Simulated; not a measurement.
# 2,6-anthracene with thiolate ends, between Au (111) faces with pyramids

Where do the molecule's levels lie against the Fermi level, and what passes?

Program: an electronic-structure code. Level of theory: DFT PBE, plane waves, PAW; relaxation of a junction, electrodes held but for their tips, in the first sound run; inputs show where later runs differ. Results are calculated unless marked as measured.

### Step 1. The structure

The cell holds 113 atoms: 89 Au, 2 S, 14 C and 8 H. Cell: a = 8.825 Å, b = 8.825 Å, c = 41.251 Å, α = 90.0°, β = 90.0°, γ = 60.0°. Electrodes: Au (111) 3x3 face with a four-atom pyramid; the apex atoms were set 12.766 Å apart; the free molecule is Sc1ccc2cc3cc(S)ccc3cc2c1. Regions: lower lead, 49 atoms (49 Au); bridge, 24 atoms (2 S, 14 C and 8 H); upper lead, 40 atoms (40 Au). The structure is stacked along c, and the current runs across the ab planes.

### Step 2. Relaxation of the scattering region

The bridge and the electrodes' tips relax, while 81 atoms stay at the lead's spacing, so that the ends still repeat as a lead.

input.yaml

```yaml
crystal:
  lattice:
    - [8.8246926292, 0.0, 0.0]
    - [4.4123463146, 7.6424079975, 0.0]
    - [0.0, 0.0, 41.2514757012]
  atoms:
    - { symbol: Au, position: [0.5, 0.5, 0.0] }
    - { symbol: Au, position: [0.5, 0.833333333, 0.0] }
    - { symbol: Au, position: [0.5, 0.166666667, 0.0] }
    - { symbol: Au, position: [0.833333333, 0.5, 0.0] }
    - { symbol: Au, position: [0.833333333, 0.833333333, 0.0] }
    - { symbol: Au, position: [0.833333333, 0.166666667, 0.0] }
    - { symbol: Au, position: [0.166666667, 0.5, 0.0] }
    - { symbol: Au, position: [0.166666667, 0.833333333, 0.0] }
    - { symbol: Au, position: [0.166666667, 0.166666667, 0.0] }
    - { symbol: Au, position: [0.611111111, 0.611111111, 0.058222817] }
    - { symbol: Au, position: [0.611111111, 0.944444444, 0.058222817] }
    - { symbol: Au, position: [0.611111111, 0.277777778, 0.058222817] }
    - { symbol: Au, position: [0.944444444, 0.611111111, 0.058222817] }
    - { symbol: Au, position: [0.944444444, 0.944444444, 0.058222817] }
    - { symbol: Au, position: [0.944444444, 0.277777778, 0.058222817] }
    - { symbol: Au, position: [0.277777778, 0.611111111, 0.058222817] }
    - { symbol: Au, position: [0.277777778, 0.944444444, 0.058222817] }
    - { symbol: Au, position: [0.277777778, 0.277777778, 0.058222817] }
    - { symbol: Au, position: [0.722222222, 0.722222222, 0.116445634] }
    - { symbol: Au, position: [0.722222222, 0.055555556, 0.116445634] }
    - { symbol: Au, position: [0.722222222, 0.388888889, 0.116445634] }
    - { symbol: Au, position: [0.055555556, 0.722222222, 0.116445634] }
    - { symbol: Au, position: [0.055555556, 0.055555556, 0.116445634] }
    - { symbol: Au, position: [0.055555556, 0.388888889, 0.116445634] }
    - { symbol: Au, position: [0.388888889, 0.722222222, 0.116445634] }
    - { symbol: Au, position: [0.388888889, 0.055555556, 0.116445634] }
    - { symbol: Au, position: [0.388888889, 0.388888889, 0.116445634] }
    - { symbol: Au, position: [0.833333333, 0.833333333, 0.174668451] }
    - { symbol: Au, position: [0.833333333, 0.166666667, 0.174668451] }
    - { symbol: Au, position: [0.833333333, 0.5, 0.174668451] }
[... 77 atom lines left out ...]
    - { symbol: Au, position: [0.055555556, 0.722222222, 0.941777183] }
    - { symbol: Au, position: [0.055555556, 0.055555556, 0.941777183] }
    - { symbol: Au, position: [0.055555556, 0.388888889, 0.941777183] }
    - { symbol: Au, position: [0.388888889, 0.722222222, 0.941777183] }
    - { symbol: Au, position: [0.388888889, 0.055555556, 0.941777183] }
    - { symbol: Au, position: [0.388888889, 0.388888889, 0.941777183] }
kpoints:
  mp_grid: { grid: [2, 2, 1] }
scf:
  occupations: { method: fermi_dirac, width: 0.1 }
hamiltonian:
  xc: pbe
relax:
  constraints:
    - { sites: [0, 1, 2, 3, 4, 5, 6, 7, 8, 9, 10, 11, 12, 13, 14, 15, 16, 17, 18, 19, 20, 21, 22, 23, 24, 25, 26, 27, 28, 29, 30, 31, 32, 33, 34, 35, 36, 37, 38, 39, 40, 41, 42, 43, 44, 77, 78, 79, 80, 81, 82, 83, 84, 85, 86, 87, 88, 89, 90, 91, 92, 93, 94, 95, 96, 97, 98, 99, 100, 101, 102, 103, 104, 105, 106, 107, 108, 109, 110, 111, 112] }
  f_tol: 0.05
  max_steps: 35
```

Started as:

```
> dft run input.yaml --threads 16 --pin off --max-ram 61440MiB --backend cuda --events-out ev --progress --plain --runs-dir out
```

Numbers of over 12 decimals in the logs are rounded to 6 here.

The log of the run:

```text
Engine: dft, aarch64-unknown-linux-gnu
Pseudopotentials: kind: paw
Pseudopotential: Au, paw, valence charge 19, recommended cutoff 420 eV (normal), Au.paw
Pseudopotential: S, paw, valence charge 6, recommended cutoff 420 eV (normal), S.paw
Pseudopotential: C, paw, valence charge 4, recommended cutoff 420 eV (normal), C.paw
Pseudopotential: H, paw, valence charge 1, recommended cutoff 420 eV (normal), H.paw
Functional definition: PBE
  parameter kappa = 0.804
  parameter beta = 0.066725
  exchange = pbe_x(kappa = kappa, mu = beta*pi^2/3)
  correlation = pbe_c(beta = beta)
[...]
Crystal: 113 atoms, lattice volume = 2782.078 Å³
Basis set: ecut = 420 eV, 54335 PW (Γ), exchange–correlation on 120×120×576 points (8 copies of the dense FFT grid, shifted against one another)
Bands: 1061, of which v1, the nominal top of the filled ones, is band 884 counted from 1 (883 counted from 0)
Symmetry: 1 space group operations
Space group: P1 (ITA 1), of the structure as read, at distance tolerance 1.4e-4 Å
k-points: 4
Non-local potential: Au, projectors of the file, l = 0: 3, l = 1: 2, l = 2: 2, l = 3: 1
Non-local potential: S, projectors of the file, l = 0: 2, l = 1: 2, l = 2: 2
Non-local potential: C, projectors of the file, l = 0: 2, l = 1: 2, l = 2: 1
Non-local potential: H, projectors of the file, l = 0: 2, l = 1: 1
PAW form: soft (Blöchl's): semilocal exchange-correlation on the pseudo side does not see the compensation charge
PAW one-centre angular grid: Au, 590 points (default); XC on 64 Gauss nodes
PAW one-centre angular grid: S, 110 points (default); XC on 64 Gauss nodes
PAW one-centre angular grid: C, 110 points (default); XC on 64 Gauss nodes
PAW one-centre angular grid: H, 110 points (default); XC on 64 Gauss nodes
Initial density: superposition of atomic densities (neutral atoms: chi_scale 0, normalization atom), corrected by the library's trained network
Initial wavefunctions: pseudopotential atomic-orbital guess
[...]
Functional: x = pbe(κ = 0.804, μ = 0.219515), c = pbe(β = 0.066725)
SCF iter   1: F=—  HF=-1175721.469667 eV  |F-HF|=—  |Δ(HF+E_count)|=         —  Δρ=4.34e-3  dr2=3.45e1  ethr=1.77e-3  ⟨swp⟩=6.0  Hψ=15713  notcnv=0  defer=345
preconditioner: auto → LDOS  [metal: Δε(μ)=0.020 eV  Ē_g=9.040 eV  σ=0.100 eV  W_gap=0.05  n_scr=776 (ndim 8)  ℏωp=22.9 eV  f_vac=0.333  D(μ)=47.63/eV (n_scr^D=280)  β→1.0]
SCF iter   2: F=—  HF=-1175721.477827 eV  |F-HF|=—  |Δ(HF+E_count)|=   8.16e-3  Δρ=5.74e-3  dr2=1.90e1  ethr=1.77e-3  ⟨swp⟩=1.0  Hψ=4884  notcnv=0  defer=478
[...]
SCF iter   7: F=-1175720.908943 eV  HF=-1175720.908971 eV  |F-HF|=2.82e-5  |Δ(HF+E_count)|=   3.46e-5  Δρ=2.11e-5  dr2=3.55e-5  ethr=3.54e-9  ⟨swp⟩=2.2  Hψ=14042  notcnv=0
SCF 1 converged in 7 iterations: F = -1175720.908943 eV  dr2 = 3.55e-5
  greatest PAW one-centre occupation: 1.000 electrons in one spin orbital (limit 2), on the Au atom at site 40 (counted from 0), in its partial waves of l = 0
relax step   1: F+E_penalty+E_count = -1175720.90894261 eV  Δ(F+E_penalty+E_count) = +0.000e0 eV  max|allowed force component| = 1.708e0 eV/Å  Δτ_max = 0.0000 Å  (7 SCF iters, dr2 threshold 6.25e-5 eV, accepted)
[...]
preconditioner: auto → LDOS  [metal: Δε(μ)=0.019 eV  Ē_g=9.197 eV  σ=0.100 eV  W_gap=0.05  n_scr=776 (ndim 8)  ℏωp=22.9 eV  f_vac=0.335  D(μ)=44.66/eV (n_scr^D=244)  β→1.0]
[...]
SCF 2 converged in 6 iterations: F = -1175721.817939 eV  dr2 = 1.92e-5
relax step   2: F+E_penalty+E_count = -1175721.81793913 eV  Δ(F+E_penalty+E_count) = -9.090e-1 eV  max|allowed force component| = 8.866e-1 eV/Å  Δτ_max = 0.1962 Å  (6 SCF iters, dr2 threshold 1.00e-4 eV, accepted)
[...]
SCF 3 converged in 6 iterations: F = -1175722.140316 eV  dr2 = 1.40e-5
  greatest PAW one-centre occupation: 1.000 electrons in one spin orbital (limit 2), on the Au atom at site 82 (counted from 0), in its partial waves of l = 0
relax step   3: F+E_penalty+E_count = -1175722.14031611 eV  Δ(F+E_penalty+E_count) = -3.224e-1 eV  max|allowed force component| = 3.197e-1 eV/Å  Δτ_max = 0.1946 Å  (6 SCF iters, dr2 threshold 4.91e-5 eV, accepted)
[... from here on, the SCF cycles and remarks between the steps are left out ...]
relax step   4: F+E_penalty+E_count = -1175722.19251925 eV  Δ(F+E_penalty+E_count) = -5.220e-2 eV  max|allowed force component| = 1.982e-1 eV/Å  Δτ_max = 0.1150 Å  (6 SCF iters, dr2 threshold 1.33e-5 eV, accepted)
relax step   6: F+E_penalty+E_count = -1175722.21823605 eV  Δ(F+E_penalty+E_count) = -7.325e-3 eV  max|allowed force component| = 5.486e-2 eV/Å  Δτ_max = 0.1451 Å  (8 SCF iters, accepted)
relax step   8: F+E_penalty+E_count = -1175722.22671511 eV  Δ(F+E_penalty+E_count) = -2.887e-3 eV  max|allowed force component| = 9.204e-2 eV/Å  Δτ_max = 0.1295 Å  (7 SCF iters, dr2 threshold 5.21e-6 eV, accepted)
relax step  10: F+E_penalty+E_count = -1175722.23165906 eV  Δ(F+E_penalty+E_count) = -2.184e-3 eV  max|allowed force component| = 3.860e-2 eV/Å  Δτ_max = 0.0791 Å  (7 SCF iters, dr2 threshold 3.01e-6 eV, accepted)
relax step  12: F+E_penalty+E_count = -1175722.23337228 eV  Δ(F+E_penalty+E_count) = -1.713e-3 eV  max|allowed force component| = 9.325e-2 eV/Å  Δτ_max = 0.1947 Å  (10 SCF iters, accepted)
relax step  14: F+E_penalty+E_count = -1175722.23731701 eV  Δ(F+E_penalty+E_count) = -3.082e-3 eV  max|allowed force component| = 1.197e-1 eV/Å  Δτ_max = 0.0303 Å  (5 SCF iters, dr2 threshold 3.78e-5 eV, accepted)
relax step  16: F+E_penalty+E_count = -1175722.23962702 eV  Δ(F+E_penalty+E_count) = -1.207e-6 eV  max|allowed force component| = 8.747e-3 eV/Å  Δτ_max = 0.0000 Å  (4 SCF iters, accepted)
relax step  18: F+E_penalty+E_count = -1175722.24586653 eV  Δ(F+E_penalty+E_count) = -3.155e-3 eV  max|allowed force component| = 5.967e-2 eV/Å  Δτ_max = 0.1972 Å  (10 SCF iters, accepted)
relax step  20: F+E_penalty+E_count = -1175722.24977895 eV  Δ(F+E_penalty+E_count) = -1.917e-3 eV  max|allowed force component| = 8.163e-2 eV/Å  Δτ_max = 0.0551 Å  (5 SCF iters, dr2 threshold 1.42e-5 eV, accepted)
[...]
relax step  22: F+E_penalty+E_count = -1175722.25207516 eV  Δ(F+E_penalty+E_count) = -1.374e-6 eV  max|allowed force component| = 4.884e-2 eV/Å  Δτ_max = 0.0000 Å  (4 SCF iters, accepted)
[...]
- { symbol: C, position: [0.605958, 0.444709, 0.472762] }
    - { symbol: C, position: [0.695046, 0.414800, 0.502026] }
    - { symbol: C, position: [0.626385, 0.390859, 0.531114] }
    - { symbol: C, position: [0.711325, 0.370952, 0.561071] }
    - { symbol: C, position: [0.639399, 0.353420, 0.589794] }
    - { symbol: C, position: [0.479310, 0.349281, 0.588899] }
    - { symbol: C, position: [0.393618, 0.369125, 0.560216] }
    - { symbol: C, position: [0.461425, 0.393096, 0.530446] }
    - { symbol: C, position: [0.373133, 0.421333, 0.501105] }
    - { symbol: C, position: [0.439762, 0.449489, 0.472137] }
    - { symbol: C, position: [0.348232, 0.483298, 0.442556] }
    - { symbol: S, position: [0.750776, 0.334622, 0.625889] }
    - { symbol: H, position: [0.629066, 0.532873, 0.392587] }
    - { symbol: H, position: [0.796887, 0.470137, 0.443466] }
    - { symbol: H, position: [0.819997, 0.412380, 0.502596] }
    - { symbol: H, position: [0.833282, 0.374200, 0.561748] }
    - { symbol: H, position: [0.426840, 0.330298, 0.611511] }
    - { symbol: H, position: [0.270749, 0.367556, 0.559817] }
    - { symbol: H, position: [0.247971, 0.424193, 0.500561] }
    - { symbol: H, position: [0.223296, 0.485949, 0.442030] }
    - { symbol: Au, position: [0.533430, 0.478090, 0.663918] }
    - { symbol: Au, position: [0.606455, 0.627428, 0.714185] }
    - { symbol: Au, position: [0.288124, 0.609247, 0.711790] }
    - { symbol: Au, position: [0.610364, 0.263131, 0.714692] }
    - { symbol: Au, position: [0.388888889, 0.388889, 0.767109] }
    - { symbol: Au, position: [0.388889, 0.722222, 0.767109] }
    - { symbol: Au, position: [0.388889, 0.055555556, 0.767109] }
    - { symbol: Au, position: [0.722222, 0.388889, 0.767109] }
    - { symbol: Au, position: [0.722222, 0.722222, 0.767109] }
    - { symbol: Au, position: [0.722222222, 0.055555556, 0.767109] }
    - { symbol: Au, position: [0.055556, 0.388889, 0.767109] }
    - { symbol: Au, position: [0.055556, 0.722222, 0.767109] }
    - { symbol: Au, position: [0.055556, 0.055555556, 0.767109] }
    - { symbol: Au, position: [0.500000, 0.5, 0.825331549] }
    - { symbol: Au, position: [0.5, 0.833333, 0.825331549] }
    - { symbol: Au, position: [0.5, 0.166667, 0.825331549] }
    - { symbol: Au, position: [0.833333, 0.5, 0.825331549] }
    - { symbol: Au, position: [0.833333, 0.833333, 0.825331549] }
    - { symbol: Au, position: [0.833333333, 0.166667, 0.825331549] }
    - { symbol: Au, position: [0.166667, 0.5, 0.825331549] }
    - { symbol: Au, position: [0.166666667, 0.833333, 0.825331549] }
    - { symbol: Au, position: [0.166667, 0.166667, 0.825331549] }
    - { symbol: Au, position: [0.611111111, 0.611111, 0.883554] }
    - { symbol: Au, position: [0.611111, 0.944444, 0.883554] }
    - { symbol: Au, position: [0.611111, 0.277778, 0.883554] }
    - { symbol: Au, position: [0.944444, 0.611111, 0.883554] }
    - { symbol: Au, position: [0.944444, 0.944444, 0.883554] }
    - { symbol: Au, position: [0.944444, 0.277778, 0.883554] }
    - { symbol: Au, position: [0.277777778, 0.611111, 0.883554] }
    - { symbol: Au, position: [0.277778, 0.944444, 0.883554] }
    - { symbol: Au, position: [0.277778, 0.277778, 0.883554] }
    - { symbol: Au, position: [0.722222, 0.722222, 0.941777] }
    - { symbol: Au, position: [0.722222222, 0.055555556, 0.941777] }
    - { symbol: Au, position: [0.722222, 0.388889, 0.941777] }
    - { symbol: Au, position: [0.055556, 0.722222, 0.941777] }
    - { symbol: Au, position: [0.055556, 0.055555556, 0.941777] }
    - { symbol: Au, position: [0.055556, 0.388889, 0.941777] }
    - { symbol: Au, position: [0.388889, 0.722222, 0.941777] }
    - { symbol: Au, position: [0.388889, 0.055555556, 0.941777] }
    - { symbol: Au, position: [0.388888889, 0.388889, 0.941777] }
```

It took 52 s on 1 × NVIDIA GB200 with 16 threads of Arm Neoverse V2, shared host; peak memory 2.2 GiB; 2.7 min of CPU time.

This run has no spin polarisation although its electron count is odd.

Relaxation path:

```tsv
step	energy less that of the first step (eV)	largest force component (eV/Å)
1	0.0000	1.7076
2	-0.9090	0.8866
3	-1.2314	0.3197
4	-1.2836	0.1982
5	-1.3020	0.0554
6	-1.3093	0.0549
7	-1.3149	0.0729
8	-1.3178	0.0920
9	-1.3205	0.0710
10	-1.3227	0.0386
11	-1.3227	0.0383
12	-1.3244	0.0932
13	-1.3253	0.1945
14	-1.3284	0.1197
15	-1.3307	0.0087
16	-1.3307	0.0087
17	-1.3338	0.0291
18	-1.3369	0.0597
19	-1.3389	0.1190
20	-1.3408	0.0816
21	-1.3431	0.0488
22	-1.3431	0.0488
```

The atoms that moved most (Å):

```tsv
atom	dx	dy	dz	length
S50	-0.114	1.838	0.250	1.858
H66	-0.071	1.629	0.132	1.636
C51	-0.079	1.464	0.139	1.472
C52	-0.042	1.429	0.135	1.436
H73	-0.076	1.259	0.121	1.267
C64	-0.073	1.236	0.112	1.244
C53	-0.048	1.168	0.074	1.171
H67	-0.045	1.145	0.083	1.149
```

This step gave:

```yaml
energy_at_zero_smearing: -1175721.5138 eV
```

The largest force component on a free atom ends at 0.049 eV/Å, under the limit of 0.05. The apex atoms end 13.53 Å apart, and their nearest bridge atoms lie at 2.30 Å (Au–S) and 2.31 Å (Au–S).

(Continued in part 2 of 3.)

[Logs are printed without paths, hosts, clocks, repeated set-up lines and the standing remarks that a program may print on its own settings, such as how far it seeks lower states.]

[Hosts, paths, dates, database ids (printed as entryN), source tags and the programs' standing remarks are cut or masked in the printed files.]
